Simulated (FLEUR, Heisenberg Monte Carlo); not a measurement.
**1 ML Cr on Re(0001), fcc site, 1 substrate layers: anisotropy, exchange couplings and Dzyaloshinskii–Moriya interaction by force theorems**

One state of 1 ML Cr on Re(0001), fcc site, 1 substrate layers is converged without symmetry. Force theorems then give its anisotropy, exchange couplings and Dzyaloshinskii–Moriya interaction.

Program: FLEUR MaX-R8.1. Level of theory: LDA (VWN); all-electron FLAPW film, Dirac cores, scalar-relativistic bands. Results are calculated unless marked as measured.

Report form: the programs' logs are mostly left out.

### Step 1. Starting point

The cell holds 2 atoms: 1 Re and 1 Cr. Its edges and angles: a = 2.761 Å, b = 2.761 Å, c = 16.130 Å, α = 90.0°, β = 90.0°, γ = 120.0°. Pseudomorphic film on a typed substrate lattice, hard-sphere layer spacings, unrelaxed. Vacuum lies along c.

### Step 2. Self-consistent state

The force theorems are single passes in this state's potential, so it has to be converged first.

No symmetry is used, so that later steps may turn the spins freely; k and −k are joined. FLEUR takes the sheet as a true film: the images along c are dropped, heights are typed in bohr, and the vacuum on both sides is semi-infinite. inpgen writes inp.xml from crystal.txt; cutoffs, mixing, functional, smearing and local orbitals are then set in the file. The k list scf (kpts.xml, not shown) is a Γ-centred 12×12×1 mesh; where the ranks do not divide the number of points, some are split in two of half the weight.

inp.xml reads:

```
<?xml version="1.0" encoding="UTF-8" standalone="no"?>
<fleurInput fleurInputVersion="0.39">
   <comment>
      CrRe
   </comment>
   <calculationSetup>
      <cutoffs Kmax="3.6" Gmax="10.8" GmaxXC="10.8" numbands="0"/>
      <scfLoop itmax="120" minDistance="0.00002" maxIterBroyd="15" imix="Anderson" alpha="0.03" precondParam="0.0" spinf="2.0" sdNocoIR="T"/>
      <coreElectrons ctail="F" frcor="F" kcrel="0" coretail_lmax="0"/>
      <xcFunctional name="vwn" relativisticCorrections="F"/>
      <magnetism jspins="2" l_noco="F" l_ss="F">
         <qss>0.0 0.0 0.0</qss>
         <mtNocoParams l_mperp="F" l_mtNocoPot="F" l_relaxSQA="F" mag_mixing_scheme="0" mix_RelaxWeightOffD="1.0" l_constrained="F" mix_constr="1.0"/>
         <sourceFreeMag l_sourceFree="F" l_scaleMag="F" mag_scale="1.0"/>
      </magnetism>
      <soc l_soc="F" theta="0.0" phi="0.0" spav="F"/>
      <expertModes spex="0" secvar="F"/>
      <geometryOptimization l_f="F" forcealpha="1.0" forcemix="BFGS" epsdisp="0.00001" epsforce="0.00001"/>
      <ldaU l_linMix="F" mixParam="0.05" spinf="1.0"/>
   </calculationSetup>
   <cell>
      <bzIntegration valenceElectrons="29.0" mode="hist" fermiSmearingEnergy="0.00183747">
         <kPointListSelection listName="scf"/>
         <xi:include xmlns:xi="http://www.w3.org/2001/XInclude" href="kpts.xml"> </xi:include>
      </bzIntegration>
      <xi:include xmlns:xi="http://www.w3.org/2001/XInclude" href="sym.xml"> </xi:include>
      <filmLattice scale="1.0" dVac="9.61" dTilda="12.11">
         <bravaisMatrixFilm>
            <row-1>    5.2171559559627658    -0.0000000165162063</row-1>
            <row-2>   -2.6085779636761557     4.5181896016222423</row-2>
         </bravaisMatrixFilm>
         <vacuumEnergyParameters vacuum="1" spinUp="-.25" spinDown="-.25"/>
         <vacuumEnergyParameters vacuum="2" spinUp="-.25" spinDown="-.25"/>
      </filmLattice>
   </cell>
   <atomSpecies>
      <species name="Rhenium (Re)" element="Re" atomicNumber="75">
         <mtSphere radius="2.39" gridPoints="791" logIncrement="0.017"/>
         <atomicCutoffs lmax="8" lnonsphr="6"/>
         <electronConfig flipSpins="F">
            <coreConfig>(1s1/2) (2s1/2) (2p1/2) (2p3/2) (3s1/2) (3p1/2) (3p3/2) (4s1/2) (3d3/2) (3d5/2) (4p1/2) (4p3/2) (4d3/2) (4d5/2) (4f5/2) (4f7/2)</coreConfig>
            <valenceConfig>(5s1/2) (5p1/2) (5p3/2) (6s1/2) (5d3/2) (5d5/2)</valenceConfig>
            <stateOccupation state="(5d3/2)" spinUp="1.000000" spinDown="1.000000"/>
            <stateOccupation state="(5d5/2)" spinUp="1.500000" spinDown="1.500000"/>
         </electronConfig>
         <energyParameters s="6" p="6" d="5" f="5"/>
         <lo type="SCLO" l="0" n="5" eDeriv="0"/>
         <lo type="SCLO" l="1" n="5" eDeriv="0"/>
      </species>
      <species name="Chromium (2.500" element="Cr" atomicNumber="24">
         <mtSphere radius="2.39" gridPoints="791" logIncrement="0.015"/>
         <atomicCutoffs lmax="8" lnonsphr="6"/>
         <electronConfig flipSpins="F">
            <coreConfig>(1s1/2) (2s1/2) (2p1/2) (2p3/2)</coreConfig>
            <valenceConfig>(3s1/2) (3p1/2) (3p3/2) (4s1/2) (3d3/2) (3d5/2)</valenceConfig>
            <stateOccupation state="(4s1/2)" spinUp="0.5" spinDown="0.5"/>
            <stateOccupation state="(3d3/2)" spinUp="1.0" spinDown="1.0"/>
            <stateOccupation state="(3d5/2)" spinUp="2.75" spinDown="0.25"/>
         </electronConfig>
         <energyParameters s="4" p="4" d="3" f="4"/>
         <lo type="SCLO" l="0" n="3" eDeriv="0"/>
         <lo type="SCLO" l="1" n="3" eDeriv="0"/>
      </species>
   </atomSpecies>
   <atomGroups>
      <atomGroup species="Rhenium (Re)">
         <filmPos label="                   1">.0000000000 .0000000000 -2.0125922490</filmPos>
         <force calculate="T" relaxXYZ="TTT"/>
         <nocoParams  alpha="0.0" beta="0.0"/>
      </atomGroup>
      <atomGroup species="Chromium (2.500">
         <filmPos label="                   2">-1.000/3.000 1.000/3.000 2.0125922490</filmPos>
         <force calculate="T" relaxXYZ="TTT"/>
         <nocoParams  alpha="0.0" beta="0.0"/>
      </atomGroup>
   </atomGroups>
   <output dos="F" band="F" slice="F">
      <bandDOS minEnergy="-.5*Htr" maxEnergy="0.5*Htr" sigma="0.015" storeEVData="T"/>
      <plotting iplot="0" polar="F">
         <plot TwoD="T" vec1="  1.0  0.0  0.0" vec2="  0.0  1.0  0.0" vec3="  0.0  0.0  1.0" zero="  0.0  0.0 -0.5" file="plot"/>
      </plotting>
      <moessbauerParams electricFieldGradient="F" isomerShift="F" coreHyperfine="F" valenceHyperfine="F"/>
   </output>
</fleurInput>
```

crystal.txt reads:

```
CrRe
&input film=T cartesian=F /
2.76080003766  -0.00000000874  0.00000000000
-1.38040001126  2.39092297175  0.00000000000
0.00000000000  0.00000000000  1.00000000000
1.8897261246
1.0 1.0 1.0

2
75 0.00000000000  0.00000000000  -2.01259224898
24 0.66666666667  0.33333333333  2.01259224898 : 2.500

&kpt div1=12 div2=12 div3=1 gamma=T /
```

Command:

```bash
$ OMP_NUM_THREADS=1 inpgen -f crystal.txt -nosym -noco > inpgen.log  # inp.xml is then edited as shown
$ OMP_NUM_THREADS=1 mpirun -n 4 fleur_MPI > fleur.log
```

Elapsed: 63 s, on 4 MPI ranks of AMD EPYC 9R14 (Zen 4), shared host; peak memory 0.64 GiB.

This step gave:

| Quantity | Value |
| --- | --- |
| free energy | -483198.3307 eV |
| program's band gap on this mesh (in a metal only a level spacing) | 4.50e-8 eV |
| magnetization | 1.934 μB |
| final state | ferromagnetic, with opposed induced moments |
| largest moment | 1.805 μB |

After 40 cycles the largest moment stands at 1.81 μB.

### Step 3. Energy against the direction of the moments

Anisotropy is a small difference, so it is taken from sums over occupied states at a frozen potential, where most errors cancel.

One pass with spin–orbit coupling for each direction, from the saved density. The k list mae (kpts.xml, not shown) is a Γ-centred 27×27×1 mesh.

Changes to inp.xml since step 2:

```diff
@@ -6,4 +6,4 @@
    <calculationSetup>
-      <cutoffs Kmax="3.6" Gmax="10.8" GmaxXC="10.8" numbands="0"/>
-      <scfLoop itmax="120" minDistance="0.00002" maxIterBroyd="15" imix="Anderson" alpha="0.03" precondParam="0.0" spinf="2.0" sdNocoIR="T"/>
+      <cutoffs Kmax="3.6" Gmax="10.8" GmaxXC="10.8" numbands="77"/>
+      <scfLoop itmax="1" minDistance="0.00002" maxIterBroyd="15" imix="Anderson" alpha="0.03" precondParam="0.0" spinf="2.0" sdNocoIR="T"/>
       <coreElectrons ctail="F" frcor="F" kcrel="0" coretail_lmax="0"/>
@@ -15,3 +15,3 @@
       </magnetism>
-      <soc l_soc="F" theta="0.0" phi="0.0" spav="F"/>
+      <soc l_soc="T" theta="0.0" phi="0.0" spav="F"/>
       <expertModes spex="0" secvar="F"/>
@@ -22,3 +22,3 @@
       <bzIntegration valenceElectrons="29.0" mode="hist" fermiSmearingEnergy="0.00183747">
-         <kPointListSelection listName="scf"/>
+         <kPointListSelection listName="mae"/>
          <xi:include xmlns:xi="http://www.w3.org/2001/XInclude" href="kpts.xml"> </xi:include>
@@ -83,2 +83,5 @@
    </output>
+   <forceTheorem>
+      <MAE theta="0.0 1.5707963 1.5707963 0.7853982" phi="0.0 0.0 1.5707963 0.0"/>
+   </forceTheorem>
 </fleurInput>
```

Command:

```bash
$ OMP_NUM_THREADS=1 mpirun -n 4 fleur_MPI -warn_only > fleur.log
```

Wall time 58 s (4 MPI ranks); peak memory 1.2 GiB; 3.8 min of CPU time.

Anisotropy energies, by row:

| axis | x | y | z | band energy less the first axis' (meV a cell) |
| --- | --- | --- | --- | --- |
| z | 0 | 0 | 1 | 0 |
| x | 1 | 0 | 0 | -0.4206 |
| y | 0 | 1 | 0 | -0.4223 |
| 45 degrees from z toward x | 0.7071 | 0 | 0.7071 | -0.2028 |

Shape anisotropy is not in these numbers.

### Step 4. Cone spirals

A narrow cone is a small rotation, for which the force theorem holds; spirals of any q fit in this cell.

All spins tilt by 10° and precess with wavevector q. The points are the irreducible ones of a 6×6×1 mesh. The k list spirals (kpts.xml, not shown) is a Γ-centred 24×24×1 mesh.

Changes to inp.xml since step 3:

```diff
@@ -6,3 +6,3 @@
    <calculationSetup>
-      <cutoffs Kmax="3.6" Gmax="10.8" GmaxXC="10.8" numbands="77"/>
+      <cutoffs Kmax="3.6" Gmax="10.8" GmaxXC="10.8" numbands="0"/>
       <scfLoop itmax="1" minDistance="0.00002" maxIterBroyd="15" imix="Anderson" alpha="0.03" precondParam="0.0" spinf="2.0" sdNocoIR="T"/>
@@ -10,3 +10,3 @@
       <xcFunctional name="vwn" relativisticCorrections="F"/>
-      <magnetism jspins="2" l_noco="F" l_ss="F">
+      <magnetism jspins="2" l_noco="T" l_ss="T">
          <qss>0.0 0.0 0.0</qss>
@@ -15,3 +15,3 @@
       </magnetism>
-      <soc l_soc="T" theta="0.0" phi="0.0" spav="F"/>
+      <soc l_soc="F" theta="0.0" phi="0.0" spav="F"/>
       <expertModes spex="0" secvar="F"/>
@@ -22,3 +22,3 @@
       <bzIntegration valenceElectrons="29.0" mode="hist" fermiSmearingEnergy="0.00183747">
-         <kPointListSelection listName="mae"/>
+         <kPointListSelection listName="spirals"/>
          <xi:include xmlns:xi="http://www.w3.org/2001/XInclude" href="kpts.xml"> </xi:include>
@@ -68,3 +68,3 @@
          <force calculate="T" relaxXYZ="TTT"/>
-         <nocoParams  alpha="0.0" beta="0.0"/>
+         <nocoParams  alpha="0.0" beta="0.1745329"/>
       </atomGroup>
@@ -73,3 +73,3 @@
          <force calculate="T" relaxXYZ="TTT"/>
-         <nocoParams  alpha="0.0" beta="0.0"/>
+         <nocoParams  alpha="0.0" beta="0.1745329"/>
       </atomGroup>
@@ -84,3 +84,11 @@
    <forceTheorem>
-      <MAE theta="0.0 1.5707963 1.5707963 0.7853982" phi="0.0 0.0 1.5707963 0.0"/>
+      <spinSpiralDispersion>
+         <q>0.00000000 0.00000000 0.00000000</q>
+         <q>0.00000000 0.16666667 0.00000000</q>
+         <q>0.00000000 0.33333333 0.00000000</q>
+         <q>0.00000000 0.50000000 0.00000000</q>
+         <q>0.16666667 0.16666667 0.00000000</q>
+         <q>0.16666667 0.33333333 0.00000000</q>
+         <q>0.33333333 0.33333333 0.00000000</q>
+      </spinSpiralDispersion>
    </forceTheorem>
```

It took 99 s on 4 MPI ranks; peak memory 0.88 GiB; 6.6 min of CPU time.

Spiral energies, by row:

| q1 | q2 | q3 | band energy less that at q = 0 (meV a cell) |
| --- | --- | --- | --- |
| 0 | 0 | 0 | 0 |
| 0 | 0.1667 | 0 | -0.1769 |
| 0 | 0.3333 | 0 | -1.02 |
| 0 | 0.5 | 0 | -2.607 |
| 0.1667 | 0.1667 | 0 | -1.069 |
| 0.1667 | 0.3333 | 0 | -2.033 |
| 0.3333 | 0.3333 | 0 | -1.592 |

### Step 5. J_ij by Fourier transform

Energy differences over sin² of the cone give J(q); symmetry fills the mesh, and a Fourier sum gives the pairs.

J by shell of neighbours. Convention: E = -sum over ordered pairs of J e_i.e_j, unit vectors; induced moments turn with the spiral.

| from | to | distance (Å) | count | J (meV) |
| --- | --- | --- | --- | --- |
| Cr2 | Cr | 2.76 | 6 | -9.72 |
| Cr2 | Cr | 4.78 | 6 | -0.351 |
| Cr2 | Cr | 5.52 | 6 | 2.78 |
| Cr2 | Cr | 7.30 | 12 | 0.536 |

Pairs that symmetry makes alike are averaged. Farther pairs are folded with their periodic images: they enter the temperatures but not the table.

Derived from these couplings:

| Property | Result |
| --- | --- |
| distance up to which pairs are told from their periodic images | 8.282 Å |
| largest imaginary part left by the Fourier sum | 1.11e-14 meV |
| wavevector of the mean-field order | 0, 0.5, 0 reciprocal lattice |
| energy of the cheapest spiral on the q mesh, over sin² of its cone, a magnetic atom | -86.45 meV |
| its wavevector | 0, 0.5, 0 reciprocal lattice |
| ordering temperature, mean field | 319.6 K |

### Step 6. Monte Carlo

Classical unit spins on 24×24×1 cells (576 spins), 42 couplings a spin. Heat-bath moves, cooled from random spins, 300 sweeps to settle and 800 measured at each temperature, averaged over 4 runs.

Wall time 5.4 s (4 threads); 22 s of CPU time.

| T (K) | net moment | heat capacity (k_B a spin) |
| --- | --- | --- |
| 47.9 | 0.01 | 0.99 |
| 63.9 | 0.01 | 1.02 |
| 79.9 | 0.01 | 1.07 |
| 95.9 | 0.01 | 1.18 |
| 112 | 0.01 | 1.29 |
| 128 | 0.02 | 1.42 |
| 144 | 0.02 | 1.76 |
| 160 | 0.02 | 2.17 |
| 176 | 0.02 | 1.62 |
| 192 | 0.02 | 1.18 |
| 208 | 0.02 | 0.93 |
| 224 | 0.02 | 0.76 |
| 240 | 0.02 | 0.64 |
| 256 | 0.02 | 0.60 |
| 272 | 0.02 | 0.55 |
| 288 | 0.02 | 0.46 |
| 304 | 0.02 | 0.39 |
| 320 | 0.03 | 0.36 |
| 336 | 0.03 | 0.35 |

The cooled spins do not end in the run's own pattern, so only the heat capacity marks where order grows.

### Step 7. Dzyaloshinskii–Moriya interaction

Without an inversion centre the two senses of rotation can differ in energy; q and −q test that.

Flat spirals are solved without spin–orbit coupling, which is then added to first order for three rotation axes. The k list dmi (kpts.xml, not shown) is a Γ-centred 20×20×1 mesh.

Changes to inp.xml since step 4:

```diff
@@ -15,3 +15,3 @@
       </magnetism>
-      <soc l_soc="F" theta="0.0" phi="0.0" spav="F"/>
+      <soc l_soc="F" theta="0.0" phi="0.0" spav="T"/>
       <expertModes spex="0" secvar="F"/>
@@ -22,3 +22,3 @@
       <bzIntegration valenceElectrons="29.0" mode="hist" fermiSmearingEnergy="0.00183747">
-         <kPointListSelection listName="spirals"/>
+         <kPointListSelection listName="dmi"/>
          <xi:include xmlns:xi="http://www.w3.org/2001/XInclude" href="kpts.xml"> </xi:include>
@@ -68,3 +68,3 @@
          <force calculate="T" relaxXYZ="TTT"/>
-         <nocoParams  alpha="0.0" beta="0.1745329"/>
+         <nocoParams  alpha="0.0" beta="1.5707963"/>
       </atomGroup>
@@ -73,3 +73,3 @@
          <force calculate="T" relaxXYZ="TTT"/>
-         <nocoParams  alpha="0.0" beta="0.1745329"/>
+         <nocoParams  alpha="0.0" beta="1.5707963"/>
       </atomGroup>
@@ -84,11 +84,15 @@
    <forceTheorem>
-      <spinSpiralDispersion>
+      <DMI theta="0.0 1.5707963 1.5707963" phi="0.0 0.0 1.5707963">
+      <qVectors>
          <q>0.00000000 0.00000000 0.00000000</q>
-         <q>0.00000000 0.16666667 0.00000000</q>
-         <q>0.00000000 0.33333333 0.00000000</q>
-         <q>0.00000000 0.50000000 0.00000000</q>
-         <q>0.16666667 0.16666667 0.00000000</q>
-         <q>0.16666667 0.33333333 0.00000000</q>
-         <q>0.33333333 0.33333333 0.00000000</q>
-      </spinSpiralDispersion>
+         <q>0.16666666 0.00000000 0.00000000</q>
+         <q>-0.16666666 -0.00000000 -0.00000000</q>
+         <q>0.33333333 0.00000000 0.00000000</q>
+         <q>0.49999999 0.00000001 0.00000000</q>
+         <q>0.44444444 0.11111112 0.00000000</q>
+         <q>0.38888888 0.22222223 0.00000000</q>
+         <q>0.33333333 0.33333334 0.00000000</q>
+         <q>0.22222222 0.22222223 0.00000000</q>
+      </qVectors>
+      </DMI>
    </forceTheorem>
```

Wall time 93 s (4 MPI ranks); peak memory 0.75 GiB.

First order in the spin-orbit coupling, flat spirals. Spin orbit energy of spirals, by row:

| q1 | q2 | q3 | qx (Å⁻¹) | qy | qz | rotation axis z (meV a cell) | axis x | axis y |
| --- | --- | --- | --- | --- | --- | --- | --- | --- |
| 0 | 0 | 0 | 0 | 0 | 0 | 0 | 0 | 0 |
| 0.1667 | 0 | 0 | 0.3793 | 0.219 | 0 | 0 | -5.818 | 10.08 |
| -0.1667 | 0 | 0 | -0.3793 | -0.219 | 0 | 0 | 5.818 | -10.08 |
| 0.3333 | 0 | 0 | 0.7586 | 0.438 | 0 | 0 | -4.191 | 7.26 |
| 0.5 | 0 | 0 | 1.138 | 0.657 | 0 | 0 | 0 | 0 |
| 0.4444 | 0.1111 | 0 | 1.012 | 0.876 | 0 | -1.345 | -1.489 | -0.8623 |
| 0.3889 | 0.2222 | 0 | 0.8851 | 1.095 | 0 | -2.719 | -1.9 | -1.098 |
| 0.3333 | 0.3333 | 0 | 0.7586 | 1.314 | 0 | -3.045 | -0.02231 | 0.01279 |
| 0.2222 | 0.2222 | 0 | 0.5057 | 0.876 | 0 | -0.9535 | -5.092 | 2.94 |

Parts of the atoms at the smallest wavevector:

| atom | rotation axis z (meV) | axis x | axis y |
| --- | --- | --- | --- |
| Re1 | 0 | -5.428 | 9.401 |
| Cr2 | 0 | -0.3908 | 0.6767 |

### Step 8. A faulty input

An input with a fault is tried, to see how the program answers.

Changes to inp.xml since step 2:

```diff
@@ -7,10 +7,6 @@
       <cutoffs Kmax="3.6" Gmax="10.8" GmaxXC="10.8" numbands="0"/>
-      <scfLoop itmax="120" minDistance="0.00002" maxIterBroyd="15" imix="Anderson" alpha="0.03" precondParam="0.0" spinf="2.0" sdNocoIR="T"/>
-      <coreElectrons ctail="F" frcor="F" kcrel="0" coretail_lmax="0"/>
+      <scfLoop itmax="75" minDistance="0.00002" maxIterBroyd="15" imix="Anderson" alpha="0.03" precondParam="0.0" spinf="2.0" sdNocoIR="T"/>
+      <coreElectrons ctail="T" frcor="F" kcrel="0" coretail_lmax="0"/>
       <xcFunctional name="vwn" relativisticCorrections="F"/>
-      <magnetism jspins="2" l_noco="F" l_ss="F">
-         <qss>0.0 0.0 0.0</qss>
-         <mtNocoParams l_mperp="F" l_mtNocoPot="F" l_relaxSQA="F" mag_mixing_scheme="0" mix_RelaxWeightOffD="1.0" l_constrained="F" mix_constr="1.0"/>
-         <sourceFreeMag l_sourceFree="F" l_scaleMag="F" mag_scale="1.0"/>
-      </magnetism>
+      <magnetism jspins="2"/>
       <soc l_soc="F" theta="0.0" phi="0.0" spav="F"/>
@@ -22,3 +18,3 @@
       <bzIntegration valenceElectrons="29.0" mode="hist" fermiSmearingEnergy="0.00183747">
-         <kPointListSelection listName="scf"/>
+         <kPointListSelection listName="mesh"/>
          <xi:include xmlns:xi="http://www.w3.org/2001/XInclude" href="kpts.xml"> </xi:include>
@@ -68,3 +64,2 @@
          <force calculate="T" relaxXYZ="TTT"/>
-         <nocoParams  alpha="0.0" beta="0.0"/>
       </atomGroup>
@@ -73,3 +68,2 @@
          <force calculate="T" relaxXYZ="TTT"/>
-         <nocoParams  alpha="0.0" beta="0.0"/>
       </atomGroup>
```

crystal.txt is that of step 2.

Command:

```bash
$ OMP_NUM_THREADS=1 inpgen -f crystal.txt > inpgen.log  # inp.xml is then edited as shown
$ OMP_NUM_THREADS=4 fleur_MPI > fleur.log
```

Wall time 2.6 s (1 MPI rank); peak memory 0.22 GiB.

The program refused the input before any cycle.

The program's message: “No kPointList named: mesh found.”

The fault in the input: a k list that isn't there.

listName must name a list in kpts.xml.

### Step 9. Results

| Item | Value |
| --- | --- |
| reference state, unstable against spirals | ferromagnetic, with opposed induced moments |
| largest sphere moment | 1.81 μB |
| easy direction of those tried | the plane normal to z |
| energy along x less z, force theorem | -0.421 meV a primitive cell |
| J, nearest shell (E = −Σ J e·e, ordered pairs) | -9.72 meV |
| ordering temperature, mean field | 320 K |
| heat-capacity peak in Monte Carlo, interpolated | 157 K |
| largest chiral energy (length of the three axes' vector) | 11.6 meV a cell |
| chiral energy over \|q\| at the smallest q, (0.379, 0.219, 0) 1/Å | 26.6 meV Å a cell, for the axis (-0.5, 0.87, 0) |

What this shows: By the force theorem the moments prefer the plane normal to z, with no direction in it resolved; shape anisotropy is not in it, and in a film it favours the plane. It is not shown converged in the mesh. It belongs to the typed state, which is not the lowest. A rotation at q = (0, 0.5, 0) lowers the energy, so by its own couplings the state is not the lowest. The couplings rotate rigid moments in a frozen potential; induced moments turn with the spiral and are folded in. Far couplings hang on the mesh, in metals near ones too. Monte Carlo puts the peak at 0.49 of the mean-field temperature; besides fluctuations, rival orders and the fit of the order to the finite box enter that ratio. On cooling the model does not settle into the pattern of the DFT state; its strongest order lies at q = (0, 0.5, 0). Isotropic couplings in two dimensions do not order above 0 K (Mermin–Wagner): the mean-field value is only a scale of the couplings, and the Monte Carlo peak marks a crossover of the finite box. Rows at the zone's boundary need not be chiral and are not counted. At the smallest wavevector the energy changes sign with q, so one sense of rotation is favoured there. One point gives no true slope, and the favoured sense can change along the path. Signs follow the program's convention and were not checked against another code. At that wavevector the atoms with little moment give +9.40 meV of the +10.08 meV for the rotation axis y; single atoms give up to 9.40 meV, and the mesh was not tested. The state was typed, and no other order was converged beside it, so it need not be the ground state. With one substrate layer the cell is a free-standing, unrelaxed film and no surface; fcc and hcp sites are then the same.

[Logs and program files are shortened in this print: banners, set-up blocks, solver, clock and traceback lines can be left out without a mark of their own.]

[Logs are printed without paths, hosts, clocks, repeated set-up lines and the standing remarks that a program may print on its own settings, such as how far it seeks lower states.]

[Hosts, paths, dates, database ids (printed as entryN), source tags and the programs' standing remarks are cut or masked in the printed files.]

[Where a cell is said to come from a database of computed structures, the database is the Materials Project.]
